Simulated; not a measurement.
## Molecular dynamics of generalised stacking fault on (110) of a LiCl-LiBr solid solution (56 atoms)

Aim: follow generalised stacking fault on (110) of a LiCl-LiBr solid solution (56 atoms) for a short time with forces from DFT, then look at structure and electrons in the last frame.

Program: an electronic-structure code. Level of theory: Kohn-Sham DFT, PBE, PAW (set soft_2), plane waves. Results are calculated unless marked as measured.

**1. Set-up**

The cell holds 56 atoms: 28 Li, 10 Br and 18 Cl. Cell: a = 7.448 Å, b = 5.266 Å, c = 26.296 Å, α = 90.0°, β = 87.3°, γ = 90.0°. It derives from LiCl and LiBr. Rock-salt LiCl lattice (a = 5.2663 Å, the value set for the mixture), cell with z along [110], 2 x 1 x 7 periods; the third cell vector is tilted by 0.333 of 1/2[1-10] and lengthened by 0.2 Å, so the cell holds one fault; displaced by a Gaussian of 0.01 Å; 10 of 28 Cl sites given to Br at random (lattice constant by Vegard's rule between LiCl and LiBr).

Limits known from the start: The cell is under 6 Å thick along one periodic direction, so every atom has periodic images of itself close by, which move with it and show among its neighbours and in g(r). The host structure and its lattice constant were typed by rule, without a check against the phase diagram.

**2. Single point at the start**

A single point comes first, to see the forces before anything moves.

Contents of input.yaml:

```yaml
crystal:
  lattice:
    - [7.44767, 0.0, 0.0]
    - [0.0, 5.2663, 0.0]
    - [1.2413, 0.0, 26.26686]
  atoms:
    - { symbol: Li, position: [0.83646, 0.00218, 0.992] }
    - { symbol: Br, position: [0.73805, 0.0014, 0.07085] }
    - { symbol: Li, position: [0.97678, 0.99891, 0.14148] }
    - { symbol: Cl, position: [0.71346, 0.00223, 0.21221] }
    - { symbol: Li, position: [0.95372, 0.00101, 0.28303] }
    - { symbol: Cl, position: [0.69015, 0.00063, 0.35393] }
    - { symbol: Li, position: [0.92776, 0.00064, 0.42515] }
    - { symbol: Cl, position: [0.66729, 0.00185, 0.49638] }
    - { symbol: Li, position: [0.90754, 0.00041, 0.56668] }
    - { symbol: Cl, position: [0.64482, 0.00094, 0.63754] }
    - { symbol: Li, position: [0.88325, 0.00077, 0.70841] }
    - { symbol: Cl, position: [0.62026, 0.99799, 0.77951] }
    - { symbol: Li, position: [0.85763, 0.9998, 0.85007] }
    - { symbol: Cl, position: [0.59641, 0.00101, 0.92026] }
    - { symbol: Li, position: [0.33633, 0.00418, 0.99257] }
    - { symbol: Br, position: [0.23912, 0.00428, 0.07067] }
    - { symbol: Li, position: [0.47531, 0.00107, 0.14098] }
    - { symbol: Cl, position: [0.21292, 0.00244, 0.2126] }
    - { symbol: Li, position: [0.452, 0.00086, 0.28323] }
    - { symbol: Br, position: [0.18992, 0.99656, 0.35332] }
    - { symbol: Li, position: [0.42786, 0.00205, 0.42486] }
    - { symbol: Cl, position: [0.16896, 0.99816, 0.49573] }
    - { symbol: Li, position: [0.4059, 0.00032, 0.5666] }
    - { symbol: Cl, position: [0.14589, 0.00087, 0.63782] }
    - { symbol: Li, position: [0.3832, 0.99943, 0.70851] }
    - { symbol: Cl, position: [0.12019, 0.99911, 0.77891] }
    - { symbol: Li, position: [0.35414, 0.99848, 0.84995] }
    - { symbol: Cl, position: [0.0962, 0.99613, 0.92143] }
    - { symbol: Li, position: [0.2411, 0.5052, 0.07052] }
    - { symbol: Cl, position: [0.97932, 0.4995, 0.14101] }
    - { symbol: Li, position: [0.21506, 0.5011, 0.2122] }
    - { symbol: Cl, position: [0.95284, 0.50118, 0.28328] }
    - { symbol: Li, position: [0.18971, 0.49792, 0.35374] }
    - { symbol: Br, position: [0.92646, 0.49807, 0.42484] }
    - { symbol: Li, position: [0.16928, 0.49838, 0.49532] }
    - { symbol: Cl, position: [0.90523, 0.49676, 0.56652] }
    - { symbol: Li, position: [0.147, 0.49957, 0.63784] }
    - { symbol: Cl, position: [0.88054, 0.50368, 0.70815] }
    - { symbol: Li, position: [0.1202, 0.50033, 0.77933] }
    - { symbol: Cl, position: [0.85921, 0.49983, 0.85063] }
    - { symbol: Li, position: [0.09486, 0.50126, 0.92124] }
    - { symbol: Cl, position: [0.83625, 0.50093, 0.99157] }
    - { symbol: Li, position: [0.73935, 0.50282, 0.07082] }
    - { symbol: Br, position: [0.47557, 0.50002, 0.14193] }
    - { symbol: Li, position: [0.7146, 0.49862, 0.21185] }
    - { symbol: Br, position: [0.45304, 0.50284, 0.28276] }
    - { symbol: Li, position: [0.69217, 0.49897, 0.3542] }
    - { symbol: Br, position: [0.42733, 0.50279, 0.42484] }
    - { symbol: Li, position: [0.66804, 0.49823, 0.49621] }
    - { symbol: Cl, position: [0.40426, 0.49874, 0.56729] }
    - { symbol: Li, position: [0.64371, 0.49871, 0.6377] }
    - { symbol: Br, position: [0.38174, 0.49958, 0.70849] }
    - { symbol: Li, position: [0.61995, 0.50001, 0.77954] }
    - { symbol: Br, position: [0.35606, 0.50152, 0.85002] }
    - { symbol: Li, position: [0.59543, 0.49745, 0.92088] }
    - { symbol: Br, position: [0.33377, 0.50399, 0.99235] }
kpoints:
  mp_grid: { grid: [1, 2, 1] }
hamiltonian:
  xc: pbe
scf:
  occupations: { method: fermi_dirac, width: 0.025 }
output:
  forces: true
  stress: true
```

Launch:

```bash
dft run input.yaml --threads 4 --pin off --max-ram 8192MiB --backend cpu --events-out ev --progress --plain --runs-dir out
```

Numbers of over 12 decimals in the logs are rounded to 6 here.

Log:

```text
Engine: dft, aarch64-unknown-linux-gnu
Pseudopotentials: kind: paw
Pseudopotential: Li, paw, valence charge 3, recommended cutoff 420 eV (normal), Li.paw
Pseudopotential: Br, paw, valence charge 7, recommended cutoff 420 eV (normal), Br.paw
Pseudopotential: Cl, paw, valence charge 7, recommended cutoff 420 eV (normal), Cl.paw
[... 5 lines on functional and potentials left out ...]
Crystal: 56 atoms, lattice volume = 1030.230 Å³
Basis set: ecut = 420 eV, 20191 PW (Γ), exchange–correlation on 100×72×360 points (8 copies of the dense FFT grid, shifted against one another)
Bands: 196, of which v1, the nominal top of the filled ones, is band 140 counted from 1 (139 counted from 0)
Symmetry: 1 space group operations
Space group: P1 (ITA 1), of the structure as read, at distance tolerance 1.0e-4 Å
k-points: 2
[... 7 lines on functional and potentials left out ...]
Initial density: superposition of atomic densities (neutral atoms: chi_scale 0, normalization atom), corrected by the library's trained network
Initial wavefunctions: pseudopotential atomic-orbital guess
Functional: x = pbe(κ = 0.804, μ = 0.219515), c = pbe(β = 0.066725)
SCF iter   1: F=—  HF=-53085.965241 eV  |F-HF|=—  |Δ(HF+E_count)|=         —  Δρ=2.28e-3  dr2=5.95e-2  ethr=1.77e-3  ⟨swp⟩=8.5  Hψ=2002  notcnv=0  defer=71
preconditioner: auto → Resta (q_TF=auto, 2.196 Å⁻¹)  ε∞=3.0  [insulator: Δε(μ)=5.322 eV  Ē_g=12.380 eV  σ=0.025 eV  W_gap=1.00  n_scr=186 (ndim 8)  ℏωp=17.3 eV  f_vac=0.000  D(μ)=0.00/eV (n_scr^D=0)  ε∞_Penn≈3.0]
SCF iter   2: F=—  HF=-53085.954338 eV  |F-HF|=—  |Δ(HF+E_count)|=   1.09e-2  Δρ=1.14e-3  dr2=1.30e-2  ethr=2.13e-5  ⟨swp⟩=2.5  Hψ=664  notcnv=0  defer=97
SCF iter   3: F=—  HF=-53085.957674 eV  |F-HF|=—  |Δ(HF+E_count)|=   3.34e-3  Δρ=2.89e-4  dr2=1.22e-3  ethr=4.64e-6  ⟨swp⟩=2.5  Hψ=472  notcnv=0  defer=29
automatic band count: iteration 3 solves 162 bands in place of 196: the levels show a gap, and the empty bands left out lie too high to hold charge; the band table lists the bands solved (type scf.n_extra_bands for more)
SCF iter   4: F=—  HF=-53085.958508 eV  |F-HF|=—  |Δ(HF+E_count)|=   8.34e-4  Δρ=5.05e-5  dr2=3.25e-5  ethr=4.35e-7  ⟨swp⟩=2.0  Hψ=462  notcnv=0  defer=29
SCF iter   5: F=—  HF=-53085.958035 eV  |F-HF|=—  |Δ(HF+E_count)|=   4.74e-4  Δρ=1.22e-5  dr2=1.83e-6  ethr=1.16e-8  ⟨swp⟩=2.0  Hψ=604  notcnv=0  defer=29
SCF iter   6: F=—  HF=-53085.958036 eV  |F-HF|=—  |Δ(HF+E_count)|=   1.12e-6  Δρ=3.80e-6  dr2=1.61e-7  ethr=6.55e-10  ⟨swp⟩=2.0  Hψ=503  notcnv=0  defer=29
SCF iter   7: F=-53085.958036 eV  HF=-53085.958036 eV  |F-HF|=3.42e-10  |Δ(HF+E_count)|=   1.94e-7  Δρ=9.23e-7  dr2=9.42e-9  ethr=3.57e-11  ⟨swp⟩=4.0  Hψ=1061  notcnv=0
SCF 1 converged in 7 iterations: F = -53085.958036 eV  dr2 = 9.42e-9
  greatest PAW one-centre occupation: 1.000 electrons in one spin orbital (limit 2), on the Li atom at site 28 (counted from 0), in its partial waves of l = 0
SCF converged after 7 iterations
Free energy (F): -53085.958036 eV
Harris-Foulkes:  -53085.958036 eV  (|F-HF|=3.42e-10)
Internal energy: -53085.958036 eV  (E = F + TS)
E sigma→0 (E₀):  -53085.958036 eV
Fermi energy:    4.833471 eV
--- Per-component energies (eV) ---
  E_band       = -2886.844151
  E_kinetic    = 4881.773345
  E_local      = -9207.856009  (includes V_loc(G=0)·N_el)
  E_nonlocal   = 289.151238
  E_hartree    = 2611.986906
  E_xc         = -4901.625343
  E_vxc        = -3655.193158  (∫ρ·V_xc dr)
  E_paw        = -34923.883356  (= ΣΔE_a)
  E_vpaw       = -418.691456  (= ΣTr[D̂ρ^β])
  E_aug_tail   = 0.002051  (compensation charges beyond the density's cutoff)
  E_ewald      = -11835.506868
  E_smearing   = -0.000000  (= −TS)
  E_closure    = 0.000000  (closes the sum)
  Σ components = -53085.958036   (vs F -53085.958036, Δ=0.00e0)
--- Forces (eV/Å), atoms counted from 1 ---
  atom   1  Li     0.36414929    -0.00115541    -1.55912906
  atom   2  Br    -0.47260440    -0.01513928     1.39504406
  atom   3  Li    -0.00679131     0.00804174     0.16759185
  atom   4  Cl     0.08989181    -0.01346925     0.02334970
  atom   5  Li    -0.14439401    -0.00042056    -0.14071773
  atom   6  Cl     0.02870126     0.01220420    -0.00063531
  atom   7  Li    -0.11886705    -0.01814225     0.10865518
  atom   8  Cl    -0.00448396    -0.02295252     0.03145097
  atom   9  Li    -0.01402089     0.00060916     0.01324400
  atom  10  Cl     0.03051378    -0.01204278    -0.02000274
  atom  11  Li    -0.01268468    -0.00562724    -0.01274050
  atom  12  Cl     0.06629346     0.02917459     0.00144432
  atom  13  Li    -0.00891374    -0.00191114     0.00627923
  atom  14  Cl     0.05871721     0.01471036     0.14012271
[...]
atom  55  Li     0.25433893     0.00750388     0.07144344
  atom  56  Br     0.65253374    -0.02663644    -1.75262753
  max |Σ_I F_I| component: 1.61e-4 eV/Å
--- Stress (GPa, compression-positive) ---
        4.001214      -0.003245      -0.543901
       -0.003245       0.269656       0.000852
       -0.543900       0.000852       1.580224
  P = ⅓ Tr σ = 1.9504 GPa (19.504 kbar)
```

It took 6.4 s on 4 threads of Arm Neoverse V2, shared host; peak memory 2.2 GiB; 25 s of CPU time.

In the SCF lines HF is the Harris–Foulkes energy and dr2 the Hartree energy of the density residual, in eV; the loop may stop once dr2 is under the threshold and the program's other checks hold. Hψ counts applications of the Hamiltonian.

Read from the output:

| Item | Value |
| --- | --- |
| free energy | -53085.9580 eV |
| free energy per atom | -947.9635 eV/atom |
| SCF cycles | 7 |
| pressure | 1.95 GPa |
| r.m.s. force component | 0.3418 eV/Å |
| longest force | 1.87 eV/Å |
| Fermi energy | 4.833 eV |

The r.m.s. force component of 0.34 eV/Å and the pressure of 2.0 GPa set the starting point.

Neighbours are counted within 3.06 Å (Li-Cl), 3.02 Å (Li-Br).

Length of the force by element and coordination:

| element | coordination | atoms | mean length of the force (eV/Å) | spread | least | most |
| --- | --- | --- | --- | --- | --- | --- |
| Br | all | 10 | 0.569 | 0.758 | 0.0233 | 1.87 |
| Br | 5 | 3 | 1.72 | 0.174 | 1.47 | 1.87 |
| Br | 6 | 7 | 0.0776 | 0.0373 | 0.0233 | 0.148 |
| Cl | all | 18 | 0.119 | 0.204 | 0.0312 | 0.951 |
| Cl | 5 | 1 | 0.951 | 0 | 0.951 | 0.951 |
| Cl | 6 | 17 | 0.0706 | 0.0341 | 0.0312 | 0.153 |
| Li | all | 28 | 0.342 | 0.476 | 0.0111 | 1.73 |
| Li | 5 | 4 | 1.40 | 0.473 | 0.589 | 1.73 |
| Li | 6 | 24 | 0.165 | 0.0912 | 0.0111 | 0.265 |

[end of part 1 of 3]

[Logs are printed without paths, hosts, clocks, repeated set-up lines and the standing remarks that a program may print on its own settings, such as how far it seeks lower states.]

[Hosts, paths, dates, database ids (printed as entryN), source tags and the programs' standing remarks are cut or masked in the printed files.]
